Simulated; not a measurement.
**Diamond-structure Si, size series (216 atoms), the geometry as built**

Diamond-structure Si (a = 5.431 Å), 3 x 3 x 3 conventional cells; every coordinate displaced by a Gaussian of 0.05 Å.

This is the geometry as built. Method: Kohn-Sham DFT, PBE, PAW (set soft_2), plane waves; cutoff 420 eV, Γ point, fixed occupations.

Cell vectors (Å):

```
16.293 0.000 0.000
0.000 16.293 0.000
0.000 0.000 16.293
```

Positions in Å, forces in eV/Å, q the Löwdin charge in e:

```csv
atom,x,y,z,q,fx,fy,fz
Si1,16.24,16.29,16.21,0.03,1.12,0.10,0.65
Si2,1.38,1.35,1.37,0.02,-0.79,0.57,-0.84
Si3,16.22,2.71,2.74,0.04,2.02,0.41,-0.89
Si4,1.36,3.99,4.16,0.04,-0.70,1.30,-0.98
Si5,2.69,0.05,2.68,0.03,1.17,-0.73,0.70
Si6,4.14,1.39,4.12,0.04,-0.76,0.04,-1.29
Si7,2.78,2.75,16.28,0.04,-1.17,-0.42,0.04
Si8,4.10,4.02,1.38,0.04,-0.73,1.08,0.28
Si9,0.04,0.01,5.41,0.03,-0.83,0.09,0.33
Si10,1.40,1.38,6.77,0.03,0.10,-0.13,0.28
Si11,16.26,2.64,8.18,0.03,0.84,0.68,-0.32
Si12,1.33,4.10,9.51,0.03,0.16,-0.14,-0.44
Si13,2.69,0.02,8.25,0.03,0.17,-0.53,-0.99
Si14,4.19,1.32,9.47,0.05,-1.80,0.00,1.24
Si15,2.77,2.76,5.40,0.04,-0.01,-0.87,0.84
Si16,4.09,4.07,6.77,0.04,0.01,-0.76,0.67
Si17,0.05,0.11,10.85,0.04,-0.01,-1.43,0.98
Si18,1.43,1.41,12.24,0.05,-0.54,-0.75,0.34
Si19,0.01,2.68,13.60,0.05,-0.83,-0.01,-1.21
Si20,1.23,3.98,14.93,0.04,1.92,0.95,0.54
Si21,2.68,16.20,13.54,0.04,0.49,1.28,0.21
Si22,4.05,1.34,14.94,0.04,-0.33,-0.78,-0.07
Si23,2.67,2.71,10.87,0.02,1.21,0.64,-0.81
Si24,4.05,4.11,12.25,0.04,-0.23,-0.10,-0.61
Si25,0.01,5.40,16.26,0.04,0.08,0.60,0.36
Si26,1.32,6.81,1.41,0.04,0.12,-0.67,0.02
Si27,16.29,8.16,2.78,0.04,-0.03,0.35,-0.75
Si28,1.38,9.52,4.07,0.04,-0.03,-0.33,0.27
Si29,2.72,5.49,2.80,0.03,-0.62,-1.29,-0.86
Si30,4.11,6.77,4.04,0.04,-0.01,0.71,0.62
Si31,2.71,8.15,0.14,0.03,-0.30,0.26,-1.61
Si32,4.11,9.49,1.39,0.05,-0.78,0.55,-0.46
Si33,16.25,5.44,5.47,0.04,0.29,-0.47,-1.29
Si34,1.32,6.71,6.70,0.03,0.18,1.48,1.42
Si35,16.20,8.08,8.27,0.02,1.74,1.57,-2.31
Si36,1.41,9.50,9.59,0.04,-0.71,-1.13,-0.50
Si37,2.74,5.44,8.02,0.04,-0.45,-0.01,1.29
Si38,4.13,6.81,9.45,0.04,-1.11,-0.49,0.43
Si39,2.71,8.12,5.41,0.04,0.08,0.12,0.03
Si40,4.06,9.47,6.82,0.04,-0.53,0.81,-0.45
Si41,16.22,5.43,10.87,0.03,0.26,0.70,-0.49
Si42,1.41,6.70,12.27,0.04,-0.83,0.51,-0.44
Si43,0.03,8.12,13.61,0.04,-0.14,0.22,-0.42
Si44,1.33,9.58,14.91,0.04,0.84,-1.55,0.54
Si45,2.70,5.42,13.65,0.04,-0.51,-0.92,0.03
Si46,4.00,6.82,14.88,0.03,1.00,0.23,1.37
Si47,2.74,8.08,10.91,0.04,0.05,0.16,-0.19
Si48,4.03,9.55,12.23,0.04,0.43,-0.65,-0.50
Si49,0.08,10.88,16.25,0.05,-1.04,0.44,0.57
Si50,1.36,12.25,1.35,0.04,1.13,-0.56,-0.33
Si51,0.06,13.51,2.72,0.04,-0.91,0.67,0.36
Si52,1.34,14.95,4.05,0.04,0.30,-0.01,-0.17
Si53,2.75,10.82,2.74,0.04,-0.33,0.79,-0.53
Si54,4.05,12.27,4.02,0.03,-0.24,-0.70,1.47
Si55,2.79,13.60,16.22,0.04,-0.71,0.62,1.40
Si56,4.21,14.96,1.34,0.04,-2.05,-0.35,0.55
Si57,16.29,10.84,5.41,0.05,0.45,0.74,-0.09
Si58,1.40,12.22,6.74,0.04,-0.88,-0.53,1.38
Si59,0.01,13.66,8.17,0.03,-1.17,-1.67,-1.05
Si60,1.29,14.87,9.51,0.05,1.26,1.24,0.98
Si61,2.70,10.84,8.26,0.04,-0.09,-0.07,-1.59
Si62,4.04,12.18,9.52,0.04,0.84,0.35,0.30
Si63,2.65,13.62,5.47,0.04,0.70,-0.13,-1.37
Si64,4.03,14.94,6.73,0.03,-0.04,0.27,1.26
Si65,0.05,10.89,10.78,0.03,-0.08,0.15,1.61
Si66,1.46,12.27,12.25,0.02,-1.24,-0.12,-0.42
Si67,16.22,13.60,13.59,0.04,1.54,0.26,-1.01
Si68,1.41,14.91,14.86,0.04,-1.32,-0.08,0.76
Si69,2.70,10.85,13.60,0.04,0.31,0.75,0.14
Si70,4.05,12.27,14.94,0.03,0.94,-1.29,-0.64
Si71,2.78,13.60,10.87,0.04,-0.88,-0.36,-0.53
Si72,4.04,14.92,12.21,0.05,1.00,0.10,0.22
Si73,5.41,16.29,0.03,0.04,1.08,0.56,-1.27
Si74,6.79,1.34,1.39,0.04,0.06,0.12,-0.29
Si75,5.45,2.74,2.68,0.04,0.48,-0.50,0.98
Si76,6.84,4.07,4.09,0.03,-0.96,0.15,0.19
Si77,8.16,16.21,2.64,0.04,-0.74,0.99,1.27
Si78,9.52,1.25,4.06,0.02,-0.39,0.19,0.60
Si79,8.10,2.72,0.00,0.03,1.15,-0.08,0.56
Si80,9.65,4.10,1.38,0.04,-1.45,-0.81,-0.24
Si81,5.38,0.01,5.42,0.04,1.29,-0.44,0.20
Si82,6.86,1.34,6.77,0.04,-2.20,0.44,0.00
Si83,5.40,2.70,8.22,0.04,1.19,0.68,-1.25
Si84,6.77,4.08,9.58,0.04,-0.17,-0.37,-0.54
Si85,8.09,0.07,8.10,0.05,1.58,-0.82,1.18
Si86,9.53,1.48,9.51,0.04,-0.45,-1.38,-0.58
Si87,8.11,2.70,5.49,0.04,1.00,-0.34,-1.41
Si88,9.48,4.02,6.77,0.04,0.50,0.74,0.23
Si89,5.39,0.07,10.98,0.04,0.51,-1.18,-1.24
Si90,6.76,1.39,12.19,0.03,1.13,0.06,0.74
Si91,5.31,2.65,13.53,0.04,1.38,0.89,0.53
Si92,6.81,4.07,14.97,0.03,-0.84,0.04,-0.79
Si93,8.22,16.25,13.55,0.03,-1.18,0.76,0.35
Si94,9.49,1.36,14.95,0.03,0.28,0.11,-0.13
Si95,8.19,2.73,10.83,0.05,-0.97,0.33,0.83
Si96,9.41,4.13,12.25,0.05,1.42,-1.75,-0.68
Si97,5.43,5.41,0.09,0.03,-0.07,0.75,-1.11
Si98,6.77,6.80,1.45,0.04,-0.41,-0.14,-0.50
Si99,5.40,8.24,2.70,0.05,0.16,-1.77,0.32
Si100,6.76,9.46,3.97,0.04,0.41,1.28,0.87
Si101,8.11,5.37,2.65,0.04,1.09,0.56,1.00
Si102,9.51,6.82,4.09,0.02,-0.65,-0.48,-0.20
Si103,8.13,8.06,0.05,0.04,-0.82,0.60,-0.49
Si104,9.45,9.49,1.26,0.04,0.79,0.16,1.01
Si105,5.35,5.45,5.51,0.04,1.39,0.13,-1.28
Si106,6.79,6.84,6.72,0.04,-0.44,-0.25,1.03
Si107,5.36,8.17,8.15,0.03,2.04,0.36,0.00
Si108,6.90,9.60,9.52,0.04,-2.04,-1.24,-0.40
Si109,8.05,5.35,8.13,0.02,1.04,1.11,0.04
Si110,9.61,6.77,9.55,0.03,-1.40,-0.76,-0.60
Si111,8.08,8.23,5.41,0.04,1.13,-0.21,-0.07
Si112,9.54,9.58,6.80,0.04,-0.23,-1.46,0.07
Si113,5.43,5.47,10.85,0.04,-0.38,-0.47,0.39
Si114,6.79,6.74,12.21,0.04,0.10,0.74,-0.33
Si115,5.42,8.17,13.48,0.04,0.00,-0.08,0.87
Si116,6.78,9.51,14.95,0.04,0.06,-0.81,-0.13
Si117,8.19,5.43,13.53,0.04,-1.28,0.86,1.65
Si118,9.46,6.79,15.00,0.05,-0.34,0.08,-1.18
Si119,8.07,8.13,10.75,0.04,1.43,-0.49,1.48
Si120,9.55,9.46,12.26,0.03,-0.96,0.05,-0.91
Si121,5.40,10.80,0.01,0.03,0.22,1.22,-0.25
Si122,6.79,12.28,1.30,0.04,-0.66,-0.81,0.21
Si123,5.38,13.55,2.71,0.04,1.07,0.25,-0.18
Si124,6.81,14.87,4.07,0.04,-0.76,0.74,-0.36
Si125,8.09,10.86,2.62,0.03,0.54,0.37,0.72
Si126,9.47,12.28,4.14,0.03,-0.08,-0.94,-0.98
Si127,8.16,13.55,16.26,0.03,0.40,0.77,-0.29
Si128,9.50,15.03,1.33,0.04,0.09,-2.16,-0.34
Si129,5.49,10.84,5.45,0.03,-0.92,-0.19,-0.93
Si130,6.83,12.16,6.75,0.04,-0.02,0.36,1.01
Si131,5.36,13.51,8.10,0.03,0.70,0.45,0.02
Si132,6.81,14.95,9.49,0.03,-1.44,0.36,-0.37
Si133,8.20,10.80,8.19,0.04,0.53,1.78,-0.62
Si134,9.50,12.24,9.58,0.03,-0.06,0.15,-0.84
Si135,8.12,13.60,5.45,0.05,0.33,-0.17,0.51
Si136,9.53,14.95,6.77,0.04,-1.11,-0.47,0.95
Si137,5.45,10.82,10.86,0.04,-0.40,0.42,0.07
Si138,6.75,12.14,12.28,0.04,0.56,0.42,-1.08
Si139,5.47,13.55,13.52,0.04,-0.99,0.27,0.52
Si140,6.76,14.90,14.88,0.03,0.46,0.47,0.48
Si141,8.14,10.85,13.58,0.04,0.69,-0.15,0.31
Si142,9.58,12.21,14.92,0.04,-1.37,0.42,-0.33
Si143,8.06,13.60,10.83,0.04,0.49,-0.65,0.86
Si144,9.48,14.95,12.18,0.04,-0.07,-0.19,-0.58
Si145,10.86,16.27,0.03,0.03,1.01,0.97,-0.86
Si146,12.24,1.37,1.42,0.04,-0.29,-0.01,-0.71
Si147,10.89,2.70,2.80,0.05,0.06,0.03,-0.06
Si148,12.19,4.11,4.15,0.04,1.08,-0.83,-0.83
Si149,13.55,16.28,2.72,0.04,0.87,0.51,0.10
Si150,14.97,1.43,4.02,0.03,-1.07,-1.38,1.20
Si151,13.60,2.74,0.02,0.04,-0.57,0.05,0.67
Si152,15.02,4.05,1.33,0.04,-0.76,0.36,0.26
Si153,10.90,16.14,5.48,0.05,-0.17,2.44,-0.30
Si154,12.21,1.40,6.74,0.03,0.40,-0.39,-0.02
Si155,10.87,2.70,8.14,0.04,0.64,0.95,0.00
Si156,12.29,4.10,9.56,0.05,-1.18,-0.28,-1.34
Si157,13.60,0.02,8.08,0.04,-0.99,0.51,1.50
Si158,14.97,1.33,9.57,0.04,-1.20,0.40,-0.93
Si159,13.67,2.81,5.45,0.04,-0.79,-0.67,-0.25
Si160,15.02,4.09,6.81,0.05,-0.14,-0.80,0.53
Si161,10.80,0.09,10.87,0.03,0.76,-0.81,-0.31
Si162,12.25,1.34,12.22,0.03,0.12,0.42,-0.15
Si163,10.90,2.74,13.54,0.03,-0.61,-0.37,0.28
Si164,12.23,4.04,14.96,0.04,-0.20,0.66,-0.17
Si165,13.63,16.25,13.59,0.04,0.04,1.68,0.06
Si166,14.93,1.47,14.99,0.05,-0.21,-1.39,-0.83
Si167,13.58,2.80,10.83,0.04,0.06,-2.16,0.44
Si168,14.89,4.04,12.16,0.04,0.90,0.20,1.05
Si169,10.78,5.46,16.24,0.04,1.80,-0.29,0.66
Si170,12.24,6.83,1.35,0.03,-0.69,-1.54,0.74
Si171,10.87,8.13,2.73,0.03,-0.44,0.60,-0.45
Si172,12.18,9.52,4.11,0.04,-0.09,-0.24,-0.59
Si173,13.62,5.35,2.74,0.03,-0.38,0.62,-0.57
Si174,14.95,6.79,4.05,0.04,-0.68,-0.16,0.45
Si175,13.55,8.07,0.05,0.04,1.03,1.00,-1.30
Si176,14.96,9.50,1.31,0.03,-0.18,0.20,0.62
Si177,10.93,5.45,5.41,0.05,-2.03,0.00,0.32
Si178,12.19,6.80,6.69,0.04,1.09,-0.42,1.63
Si179,10.88,8.07,8.15,0.04,0.02,0.88,-0.44
Si180,12.23,9.53,9.45,0.04,-0.84,-1.36,0.97
Si181,13.64,5.30,8.15,0.04,-1.13,1.46,-0.68
Si182,14.82,6.83,9.40,0.05,-0.18,-1.30,1.91
Si183,13.53,8.16,5.40,0.05,0.23,-0.62,-0.68
Si184,14.89,9.51,6.62,0.03,0.52,-0.54,2.17
Si185,10.85,5.30,10.89,0.05,-0.07,1.01,-0.02
Si186,12.09,6.71,12.28,0.03,1.06,0.37,-0.75
Si187,10.82,8.11,13.61,0.04,0.28,0.23,0.53
Si188,12.25,9.49,14.92,0.03,-0.19,0.36,0.14
Si189,13.56,5.38,13.53,0.03,-0.06,0.18,0.53
Si190,14.94,6.74,14.90,0.04,-0.43,0.12,0.27
Si191,13.56,8.15,10.87,0.03,-0.68,-0.08,0.42
Si192,14.95,9.53,12.23,0.03,0.35,-0.07,-0.40
Si193,10.82,10.91,16.27,0.04,1.21,-1.11,0.23
Si194,12.29,12.18,1.32,0.04,-0.81,0.89,0.29
Si195,10.80,13.60,2.73,0.02,0.92,0.12,-0.32
Si196,12.21,15.04,4.09,0.04,0.64,-2.23,-0.44
Si197,13.53,10.85,2.77,0.04,0.94,0.16,-0.30
Si198,14.91,12.28,4.17,0.04,0.81,-1.15,-1.55
Si199,13.63,13.65,16.25,0.03,-0.09,-0.54,0.15
Si200,14.98,14.96,1.39,0.04,-0.14,-0.30,-0.09
Si201,10.86,10.86,5.43,0.04,0.22,1.08,0.30
Si202,12.26,12.23,6.83,0.03,-0.25,-0.30,-0.43
Si203,10.88,13.61,8.13,0.04,-0.32,-0.63,0.51
Si204,12.23,14.89,9.53,0.03,-0.56,1.65,-0.57
Si205,13.54,10.75,8.14,0.04,1.29,1.51,-0.85
Si206,14.91,12.19,9.52,0.03,-0.40,0.76,-0.41
Si207,13.66,13.58,5.46,0.04,-1.96,0.61,0.00
Si208,14.82,14.94,6.82,0.04,2.19,0.33,-0.48
Si209,10.86,10.84,10.83,0.04,0.47,0.29,0.77
Si210,12.26,12.26,12.24,0.03,-1.69,-0.41,-0.05
Si211,10.78,13.62,13.56,0.04,1.21,-0.03,-0.11
Si212,12.28,14.97,14.85,0.04,-1.23,-0.60,1.02
Si213,13.59,10.96,13.54,0.04,0.43,-0.94,0.78
Si214,15.02,12.26,14.90,0.03,-1.07,-0.66,0.94
Si215,13.47,13.64,10.95,0.05,1.52,-0.71,-0.89
Si216,14.89,14.95,12.22,0.04,1.04,0.35,-0.63
```

Only the Γ point is sampled, in a cell whose shortest periodic width is 16 Å. The Löwdin charges lack the electrons that the projection spills, 0.038 e an atom on average.

The r.m.s. force component is 0.820 eV/Å; the longest force, 3.29 eV/Å, acts on Si35.

Run time: 3 min on 4 threads of Arm Neoverse V1, shared host (SCF and DOS, PBE, Si, 216 atoms, k-mesh 1×1×1, cutoff 420 eV).

[Logs are printed without paths, hosts, clocks, repeated set-up lines and the standing remarks that a program may print on its own settings, such as how far it seeks lower states.]

[Hosts, paths, dates, database ids (printed as entryN), source tags and the programs' standing remarks are cut or masked in the printed files.]
